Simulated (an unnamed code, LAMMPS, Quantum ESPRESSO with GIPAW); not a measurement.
# Melt-quench, DFT and GIPAW on a model silicate glass, part 2 of 3

LAMMPS, the unnamed code and Quantum ESPRESSO with GIPAW; PBE.

So far: Melt and quench; DFT relaxation.

**3. Field gradients**

Quadrupolar couplings follow from the ground-state density, with its shape near the nuclei restored by PAW, so they come from a single point.

This step: DFT, PBE, plane waves, PAW, scalar-relativistic, field gradients; PAW set soft_1, on the relaxed atoms.

File input.yaml:

```yaml
crystal:
  lattice:
    - [7.22902871, 0.15964748, -0.03088905]
    - [0.15964748, 8.04649086, -0.02963495]
    - [-0.03088905, -0.02963495, 7.65411982]
  atoms:
    - { symbol: Si, position: [0.42883333, 0.01877165, 0.04004192] }
    - { symbol: Si, position: [0.66321033, 0.1779844, 0.55325934] }
[... 23 atom lines left out ...]
    - { symbol: O, position: [0.79466712, 0.23428905, 0.39925021] }
    - { symbol: O, position: [0.4329635, 0.98397081, 0.82571411] }
    - { symbol: O, position: [0.37483153, 0.44131294, 0.82652949] }
    - { symbol: O, position: [0.95160357, 0.21332939, 0.03745452] }
    - { symbol: O, position: [0.08827842, 0.7528017, 0.35471208] }
    - { symbol: O, position: [0.95762354, 0.74315915, 0.03992647] }
  symmetry: { detect: false }
kpoints:
  mp_grid: { grid: [2, 2, 2] }
scf:
  occupations: { method: fixed }
hamiltonian:
  xc: pbe
  pseudopotentials: { kind: paw, frozen_core: stored, paw: { folder: soft_1 } }
output:
  forces: true
  stress: true
  efg: { quadrupole_moments_barn: { Ca: -0.0408, O: -0.02558 } }
  write_density: true
  write_potential: true
  elf: true
  volumetric_format: npy
```

On the command line:

```
dft run input.yaml --threads 8 --pin off --max-ram 14336MiB --backend cpu --events-out ev --progress --plain --runs-dir out
```

Output:

```text
[... set-up, SCF cycles and energies left out ...]
--- PAW observables at the nuclei: V_zz in 10²¹ V/m², potentials from the cell's mean, atoms counted from 1 ---
  atom   1  Si V_zz =    -4.027360   η = 0.5473   by run symmetry: not_imposed
            electrostatic potential = -1354.836413 V   contact ρ = none
  atom   2  Si V_zz =    -2.685814   η = 0.3061   by run symmetry: not_imposed
            electrostatic potential = -1354.748228 V   contact ρ = none
  atom   3  Si V_zz =    -4.845670   η = 0.4873   by run symmetry: not_imposed
            electrostatic potential = -1354.702347 V   contact ρ = none
  atom   4  Si V_zz =    +1.071699   η = 0.7139   by run symmetry: not_imposed
            electrostatic potential = -1353.553702 V   contact ρ = none
  atom   5  Si V_zz =    -3.291471   η = 0.9086   by run symmetry: not_imposed
            electrostatic potential = -1354.672604 V   contact ρ = none
  atom   6  Si V_zz =    -1.559646   η = 0.6014   by run symmetry: not_imposed
            electrostatic potential = -1353.508402 V   contact ρ = none
  atom   7  Si V_zz =    -1.107240   η = 0.3004   by run symmetry: not_imposed
            electrostatic potential = -1353.942322 V   contact ρ = none
  atom   8  Si V_zz =    -3.157773   η = 0.0573   by run symmetry: not_imposed
            electrostatic potential = -1353.413528 V   contact ρ = none
  atom   9  Si V_zz =    -1.467902   η = 0.7174   by run symmetry: not_imposed
            electrostatic potential = -1354.190356 V   contact ρ = none
  atom  10  Ca V_zz =    -2.433873   η = 0.4780   by run symmetry: not_imposed   C_q = +2.4011 MHz
            electrostatic potential = -2212.208815 V   contact ρ = none
  atom  11  Ca V_zz =    +2.488328   η = 0.9213   by run symmetry: not_imposed   C_q = -2.4548 MHz
            electrostatic potential = -2211.843259 V   contact ρ = none
  atom  12  O  V_zz =   +10.836667   η = 0.0930   by run symmetry: not_imposed   C_q = -6.7027 MHz
            electrostatic potential = -618.392004 V   contact ρ = none
  atom  13  O  V_zz =    +9.466942   η = 0.4166   by run symmetry: not_imposed   C_q = -5.8555 MHz
            electrostatic potential = -618.872228 V   contact ρ = none
  atom  14  O  V_zz =   +10.093367   η = 0.1466   by run symmetry: not_imposed   C_q = -6.2430 MHz
            electrostatic potential = -618.794418 V   contact ρ = none
  atom  15  O  V_zz =    +9.881905   η = 0.1936   by run symmetry: not_imposed   C_q = -6.1122 MHz
            electrostatic potential = -618.211556 V   contact ρ = none
  atom  16  O  V_zz =    +8.637976   η = 0.5291   by run symmetry: not_imposed   C_q = -5.3428 MHz
            electrostatic potential = -618.485965 V   contact ρ = none
  atom  17  O  V_zz =   +10.331234   η = 0.3987   by run symmetry: not_imposed   C_q = -6.3901 MHz
            electrostatic potential = -618.414455 V   contact ρ = none
  atom  18  O  V_zz =   +10.382637   η = 0.1360   by run symmetry: not_imposed   C_q = -6.4219 MHz
            electrostatic potential = -618.594887 V   contact ρ = none
  atom  19  O  V_zz =    +8.263254   η = 0.7242   by run symmetry: not_imposed   C_q = -5.1110 MHz
            electrostatic potential = -618.832873 V   contact ρ = none
  atom  20  O  V_zz =    +9.322458   η = 0.1546   by run symmetry: not_imposed   C_q = -5.7661 MHz
            electrostatic potential = -619.074830 V   contact ρ = none
  atom  21  O  V_zz =    +9.910019   η = 0.5130   by run symmetry: not_imposed   C_q = -6.1296 MHz
            electrostatic potential = -618.222851 V   contact ρ = none
  atom  22  O  V_zz =    +5.569200   η = 0.0416   by run symmetry: not_imposed   C_q = -3.4447 MHz
            electrostatic potential = -620.732035 V   contact ρ = none
  atom  23  O  V_zz =   +11.035638   η = 0.2984   by run symmetry: not_imposed   C_q = -6.8258 MHz
            electrostatic potential = -619.061588 V   contact ρ = none
  atom  24  O  V_zz =   +10.679069   η = 0.0759   by run symmetry: not_imposed   C_q = -6.6052 MHz
            electrostatic potential = -618.317702 V   contact ρ = none
  atom  25  O  V_zz =    +5.035965   η = 0.0971   by run symmetry: not_imposed   C_q = -3.1149 MHz
            electrostatic potential = -620.964494 V   contact ρ = none
  atom  26  O  V_zz =    +5.487166   η = 0.3904   by run symmetry: not_imposed   C_q = -3.3939 MHz
            electrostatic potential = -619.923086 V   contact ρ = none
  atom  27  O  V_zz =    +9.870089   η = 0.1994   by run symmetry: not_imposed   C_q = -6.1049 MHz
            electrostatic potential = -618.976758 V   contact ρ = none
  atom  28  O  V_zz =    +9.414473   η = 0.2744   by run symmetry: not_imposed   C_q = -5.8231 MHz
            electrostatic potential = -618.990282 V   contact ρ = none
  atom  29  O  V_zz =    +5.687992   η = 0.4399   by run symmetry: not_imposed   C_q = -3.5181 MHz
            electrostatic potential = -620.077083 V   contact ρ = none
  atom  30  O  V_zz =    +8.702772   η = 0.5043   by run symmetry: not_imposed   C_q = -5.3829 MHz
            electrostatic potential = -617.724098 V   contact ρ = none
  atom  31  O  V_zz =    +9.140899   η = 0.3612   by run symmetry: not_imposed   C_q = -5.6538 MHz
            electrostatic potential = -617.847867 V   contact ρ = none
--- Band table (eV; the first three rows and the last of 8) ---
[...]
```

The job ended after 6.3 s (8 threads of Arm Neoverse V2, shared host; peak memory 2 GiB).

The largest coupling is 6.8 MHz, on O23 (bridging Si-O-Si).

**4. Ground state in pw.x**

The magnetic response is built on the occupied wave functions of its own program, converged tightly since errors pass straight into the currents.

A patched development version of Quantum ESPRESSO. The PAW files were made with ld1.x from the pslibrary 1.0.0 recipes, with GIPAW reconstruction switched on.

File scf.in:

```
&control
  calculation = 'scf'
  prefix = 'x'
  outdir = './tmp/'
  pseudo_dir = './'
/
&system
  ibrav = 0
  nat = 31
  ntyp = 3
  ecutwfc = 50
  ecutrho = 330
  nbnd = 88
  nosym = .true.
/
&electrons
  conv_thr = 1.0d-09
  mixing_beta = 0.7
  electron_maxstep = 100
/
ATOMIC_SPECIES
  Si 28.085 Si.pbe-n-kjpaw_psl.1.0.0-gipaw.UPF
  Ca 40.078 Ca.pbe-spn-kjpaw_psl.1.0.0-gipaw.UPF
  O 15.999 O.pbe-n-kjpaw_psl.1.0.0-gipaw.UPF
CELL_PARAMETERS angstrom
  7.22902871 0.15964748 -0.03088905
  0.15964748 8.04649086 -0.02963495
  -0.03088905 -0.02963495 7.65411982
ATOMIC_POSITIONS crystal
  Si 0.42883333 0.01877165 0.04004192
  Si 0.66321033 0.17798440 0.55325934
  Si 0.41004173 0.41089769 0.03840936
  Si 0.18288883 0.69153045 0.54492151
  Si 0.93901506 0.27614065 0.83988023
  Si 0.89852058 0.68050072 0.83855731
  Si 0.54017577 0.86411897 0.68540587
  Si 0.16046909 0.72845767 0.14816341
  Si 0.28692556 0.34603044 0.65926703
  Ca 0.87597396 1.01300911 0.22399820
  Ca 0.86912214 0.43081064 0.21310162
  O 0.68955269 0.73633611 0.78260624
  O 0.12019345 0.22633386 0.71629432
  O 0.44756448 0.25171588 0.54438151
  O 0.04305863 0.75755185 0.69920048
  O 0.18947652 0.48953339 0.52972543
  O 0.25699179 0.89924738 0.10579440
  O 0.92671550 0.48198599 0.84775823
  O 0.65293989 0.97210790 0.54399341
  O 0.74940744 0.21901404 0.74602218
  O 0.23862165 0.53812076 0.12670891
  O 0.60005005 0.47259126 0.10939634
  O 0.36164741 0.21521061 0.07486653
  O 0.38799002 0.76053505 0.57306323
  O 0.61297242 0.95931951 0.13396512
  O 0.79466712 0.23428905 0.39925021
  O 0.43296350 0.98397081 0.82571411
  O 0.37483153 0.44131294 0.82652949
  O 0.95160357 0.21332939 0.03745452
  O 0.08827842 0.75280170 0.35471208
  O 0.95762354 0.74315915 0.03992647
K_POINTS automatic
  2 2 2 1 1 1
```

On the command line:

```
mpirun -np 8 pw.x -nk 2 -in scf.in > scf.out
```

Output:

```text
bravais-lattice index     =            0
     lattice parameter (alat)  =      13.6643  a.u.
     unit-cell volume          =    3003.1332 (a.u.)^3
     number of atoms/cell      =           31
     number of atomic types    =            3
     number of electrons       =       176.00
     number of Kohn-Sham states=           88
     kinetic-energy cutoff     =      50.0000  Ry
     charge density cutoff     =     330.0000  Ry
     scf convergence threshold =      1.0E-09
     mixing beta               =       0.7000
     number of iterations used =            8  plain     mixing
     Exchange-correlation= SLA-PW-PBX-PBC
                           (   1   4   3   4   0   0   0)
[...]
Si                4.00    28.08500     Si( 1.00)
     Ca               10.00    40.07800     Ca( 1.00)
     O                 6.00    15.99900     O ( 1.00)

     No symmetry found
[...]
number of k points=     4
[...]
Dense  grid:   303975 G-vectors     FFT dimensions: (  80,  90,  90)

     Smooth grid:   143439 G-vectors     FFT dimensions: (  64,  72,  72)

     Check: negative core charge=   -0.000003

     Initial potential from superposition of free atoms

     starting charge     175.9852, renormalised to     176.0000
     Starting wfcs are  132 randomized atomic wfcs

     Self-consistent Calculation

     iteration #  1     ecut=    50.00 Ry     beta= 0.70
     Davidson diagonalization with overlap
     ethr =  1.00E-02,  avg # of iterations =  2.0

     total energy              =   -1516.97595307 Ry
     estimated scf accuracy    <      10.58346335 Ry

     iteration #  2     ecut=    50.00 Ry     beta= 0.70
     Davidson diagonalization with overlap
     ethr =  6.01E-03,  avg # of iterations =  6.0

     total energy              =   -1522.94760744 Ry
     estimated scf accuracy    <       6.36506342 Ry

     iteration #  3     ecut=    50.00 Ry     beta= 0.70
     Davidson diagonalization with overlap
     ethr =  3.62E-03,  avg # of iterations =  3.5

     total energy              =   -1523.06147160 Ry
     estimated scf accuracy    <       1.46456751 Ry

     iteration #  4     ecut=    50.00 Ry     beta= 0.70
     Davidson diagonalization with overlap
     ethr =  8.32E-04,  avg # of iterations =  6.0

     total energy              =   -1524.16524408 Ry
     estimated scf accuracy    <       0.52681524 Ry

     iteration #  5     ecut=    50.00 Ry     beta= 0.70
     Davidson diagonalization with overlap
     ethr =  2.99E-04,  avg # of iterations =  4.0

     total energy              =   -1524.18811360 Ry
     estimated scf accuracy    <       0.12942969 Ry

     iteration #  6     ecut=    50.00 Ry     beta= 0.70
     Davidson diagonalization with overlap
     ethr =  7.35E-05,  avg # of iterations =  9.2

     total energy              =   -1524.37656078 Ry
     estimated scf accuracy    <       0.60559802 Ry

[...]
total energy              =   -1524.28330474 Ry
[...]
iteration # 25     ecut=    50.00 Ry     beta= 0.70
     Davidson diagonalization with overlap
     ethr =  1.45E-12,  avg # of iterations = 10.5

     total energy              =   -1524.28330474 Ry
     estimated scf accuracy    <          7.5E-09 Ry

     iteration # 26     ecut=    50.00 Ry     beta= 0.70
     Davidson diagonalization with overlap
     ethr =  1.45E-12,  avg # of iterations =  4.0

     total energy              =   -1524.28330474 Ry
     estimated scf accuracy    <          1.6E-09 Ry

     iteration # 27     ecut=    50.00 Ry     beta= 0.70
     Davidson diagonalization with overlap
     ethr =  9.13E-13,  avg # of iterations =  4.5

     End of self-consistent calculation
     [one-electron energies left out]

!    total energy              =   -1524.28330474 Ry
     total all-electron energy =    -10955.875866 Ry
     estimated scf accuracy    <          4.2E-10 Ry

     The total energy is the sum of the following terms:
     one-electron contribution =    -487.26892072 Ry
     hartree contribution      =     335.80797451 Ry
     xc contribution           =    -232.66473815 Ry
     ewald contribution        =    -508.59619830 Ry
     one-center paw contrib.   =    -631.56142209 Ry

     convergence has been achieved in  27 iterations
[...]
JOB DONE.
```

**5. Shieldings**

A weak, long-wave magnetic field induces currents, and the field that they make at each nucleus is its shielding.

File nmr.in:

```
&inputgipaw
  job = 'nmr'
  prefix = 'x'
  tmp_dir = './tmp/'
  restart_mode = 'from_scratch'
  verbosity = 'low'
  q_gipaw = 0.01
  spline_ps = .true.
  conv_threshold = 1.0d-12
  use_nmr_macroscopic_shape = .false.
  pawproj(1) = .true.
  pawproj(2) = .true.
  pawproj(3) = .true.
/
```

On the command line:

```
mpirun -np 8 gipaw.x -in nmr.in > nmr.out
```

Output:

```text
[banner, memory and clock lines left out]
[a note of our patched build left out]

     Parallelizing q-star over 1 images

     IMPORTANT: XC functional enforced from input :
     Exchange-correlation= PBE
                           (   1   4   3   4   0   0   0)
     Any further DFT definition will be discarded
     Please, verify this is what you really want

     Check: negative core charge=   -0.000003
[...]
projs nearly linearly dependent: l=0  n1,n2= 1, 2  s=  0.99170024
[...]
alpha_pv=     76.3588 eV

     spline_ps is .false., expect some extrapolation errors

     q-space interpolation up to    60.00 Rydberg

     GIPAW job: nmr
     NMR macroscopic correction: no
[...]
Computing the magnetic susceptibility     isolve=0    ethr=  0.1000E-11
     Starting from scratch
     k-point #    1 of     4      pool #  1
[...]
End of magnetic susceptibility calculation

     f-sum rule (1st term):
          -167.7340          0.0025          0.0089
             0.0029       -167.7709         -0.0036
             0.0093         -0.0035       -167.7558

     f-sum rule (2nd term):
            -4.0142         -0.0018         -0.0098
            -0.0021         -3.9886          0.0035
            -0.0101          0.0034         -3.9979

     f-sum rule (should be  -171.7710):
          -171.7482          0.0008         -0.0008
             0.0008       -171.7595         -0.0001
            -0.0008         -0.0001       -171.7537

[... susceptibilities left out ...]
     Contributions to the NMR chemical shifts: -------------------------------

     Macroscopic shape contribution in ppm:                    0.00
             0.0000          0.0000          0.0000
             0.0000          0.0000          0.0000
             0.0000          0.0000          0.0000

     Core contribution in ppm:

     Atom  1  Si  pos: (  0.428968  0.030193  0.040477)  core sigma:         837.79
     Atom  2  Si  pos: (  0.664609  0.210436  0.582082)  core sigma:         837.79
     Atom  3  Si  pos: (  0.418846  0.466142  0.037222)  core sigma:         837.79
     Atom  4  Si  pos: (  0.195783  0.771339  0.573203)  core sigma:         837.79
     Atom  5  Si  pos: (  0.941287  0.324579  0.883900)  core sigma:         837.79
[...]
Atom  9  Si  pos: (  0.291677  0.388695  0.695214)  core sigma:         837.79
     Atom 10  Ca  pos: (  0.897161  1.145698  0.229216)  core sigma:        1265.05
     Atom 11  Ca  pos: (  0.877504  0.497721  0.220097)  core sigma:        1265.05
     Atom 12  O   pos: (  0.702292  0.831411  0.822453)  core sigma:         271.07
     Atom 13  O   pos: (  0.122100  0.251582  0.756782)  core sigma:         271.07
     Atom 14  O   pos: (  0.450683  0.287760  0.573304)  core sigma:         271.07
     Atom 15  O   pos: (  0.056787  0.841088  0.736840)  core sigma:         271.07
     Atom 16  O   pos: (  0.197974  0.546765  0.557918)  core sigma:         271.07
[...]
Atom 31  O   pos: (  0.973619  0.847966  0.035127)  core sigma:         271.07

     Bare contribution in ppm:

     Atom  1  Si  pos: (  0.428968  0.030193  0.040477)  bare sigma:         -25.54
[...]
Atom  2  Si  pos: (  0.664609  0.210436  0.582082)  bare sigma:         -26.61
[...]
Atom  3  Si  pos: (  0.418846  0.466142  0.037222)  bare sigma:         -25.50
[...]
Atom  4  Si  pos: (  0.195783  0.771339  0.573203)  bare sigma:         -26.19
[...]
Atom  5  Si  pos: (  0.941287  0.324579  0.883900)  bare sigma:         -26.44
[...]
Atom  9  Si  pos: (  0.291677  0.388695  0.695214)  bare sigma:         -26.55
[...]
Atom 10  Ca  pos: (  0.897161  1.145698  0.229216)  bare sigma:          93.68
[...]
Atom  7  Si  pos: (  0.556190  0.970708  0.719677)  Total sigma:         429.73
[...]
Si      7    anisotropy:    -15.38    eta:    0.8148
[...]
Atom  8  Si  pos: (  0.175879  0.813563  0.153165)  Total sigma:         424.32
[...]
Si      8    anisotropy:     67.73    eta:    0.4298
[...]
Atom  9  Si  pos: (  0.291677  0.388695  0.695214)  Total sigma:         422.02
[...]
Si      9    anisotropy:     31.06    eta:    0.6544
[...]
Atom 10  Ca  pos: (  0.897161  1.145698  0.229216)  Total sigma:        1088.56
[...]
Ca     10    anisotropy:     60.45    eta:    0.9739
[...]
Atom 11  Ca  pos: (  0.877504  0.497721  0.220097)  Total sigma:        1108.22
[...]
Ca     11    anisotropy:     54.66    eta:    0.4474
[...]
Atom 12  O   pos: (  0.702292  0.831411  0.822453)  Total sigma:         210.16
[...]
O      12    anisotropy:     75.06    eta:    0.0938
[...]
Atom 13  O   pos: (  0.122100  0.251582  0.756782)  Total sigma:         195.96
[...]
O      13    anisotropy:     57.26    eta:    0.3873
[...]
Atom 14  O   pos: (  0.450683  0.287760  0.573304)  Total sigma:         208.73
[...]
O      14    anisotropy:     74.90    eta:    0.1218
[...]
Atom 15  O   pos: (  0.056787  0.841088  0.736840)  Total sigma:         202.34
[...]
O      15    anisotropy:     71.06    eta:    0.2071
[...]
Atom 16  O   pos: (  0.197974  0.546765  0.557918)  Total sigma:         195.79
[...]
O      16    anisotropy:     65.79    eta:    0.1304
[...]
Atom 17  O   pos: (  0.276329  1.005922  0.107204)  Total sigma:         193.87
[...]
O      17    anisotropy:     95.78    eta:    0.2814
[...]
Atom 18  O   pos: (  0.933501  0.553340  0.891448)  Total sigma:         197.55
[...]
O      18    anisotropy:     71.48    eta:    0.1672
[...]
Atom 19  O   pos: (  0.671914  1.093947  0.569063)  Total sigma:         196.54
[...]
O      19    anisotropy:     59.41    eta:    0.1426
[...]
Atom 20  O   pos: (  0.750867  0.257207  0.785592)  Total sigma:         197.29
[...]
O      20    anisotropy:     74.32    eta:    0.1541
[...]
Atom 21  O   pos: (  0.249901  0.603569  0.130901)  Total sigma:         187.52
[...]
O      21    anisotropy:     82.39    eta:    0.1601
[...]
Atom 22  O   pos: (  0.609865  0.538699  0.111300)  Total sigma:         123.86
[...]
O      22    anisotropy:    211.79    eta:    0.0619
[...]
Atom 23  O   pos: (  0.365988  0.247164  0.076822)  Total sigma:         200.92
[...]
O      23    anisotropy:     69.12    eta:    0.2167
[...]
Atom 24  O   pos: (  0.402235  0.852540  0.601833)  Total sigma:         212.52
[...]
O      24    anisotropy:     85.01    eta:    0.0859
[...]
Atom 25  O   pos: (  0.633426  1.080514  0.135257)  Total sigma:         110.61
[...]
O      25    anisotropy:    218.69    eta:    0.0913
[...]
Atom 26  O   pos: (  0.797933  0.276626  0.418266)  Total sigma:         114.25
[...]
O      26    anisotropy:   -108.77    eta:    0.5699
[...]
Atom 27  O   pos: (  0.451051  1.101137  0.868166)  Total sigma:         193.91
[...]
O      27    anisotropy:     67.19    eta:    0.2021
[...]
Atom 28  O   pos: (  0.380950  0.495981  0.871501)  Total sigma:         190.30
[...]
O      28    anisotropy:     60.65    eta:    0.2732
[...]
Atom 29  O   pos: (  0.955913  0.258249  0.034708)  Total sigma:         102.32
[...]
O      29    anisotropy:    -81.69    eta:    0.2094
[...]
Atom 30  O   pos: (  0.103362  0.838212  0.372013)  Total sigma:         190.64
[...]
O      30    anisotropy:     62.15    eta:    0.1294
[...]
Atom 31  O   pos: (  0.973619  0.847966  0.035127)  Total sigma:         182.18
[...]
O      31    anisotropy:     39.52    eta:    0.3644
[...]
```

This build of gipaw.x prints that it isn't audited and that its numbers are no references by themselves.

The f-sum rule, a check on cutoff and mesh, is missed by at most 0.023 electrons on its diagonal, or 7.4e-4 an atom.

[end of part 2 of 3]

[Banner, clock, file and message-heading lines were taken out of the pw.x and gipaw.x logs.]

[Logs are printed without paths, hosts, clocks, repeated set-up lines and the standing remarks that a program may print on its own settings, such as how far it seeks lower states.]

[Hosts, paths, dates, database ids (printed as entryN), source tags and the programs' standing remarks are cut or masked in the printed files.]

[Where a shifted k mesh is named, it is that of the shielding runs; field gradients and relaxations by the unnamed code can have run on the unshifted mesh.]

[This study's Quantum ESPRESSO runs used a patched development version (8.0dev).]
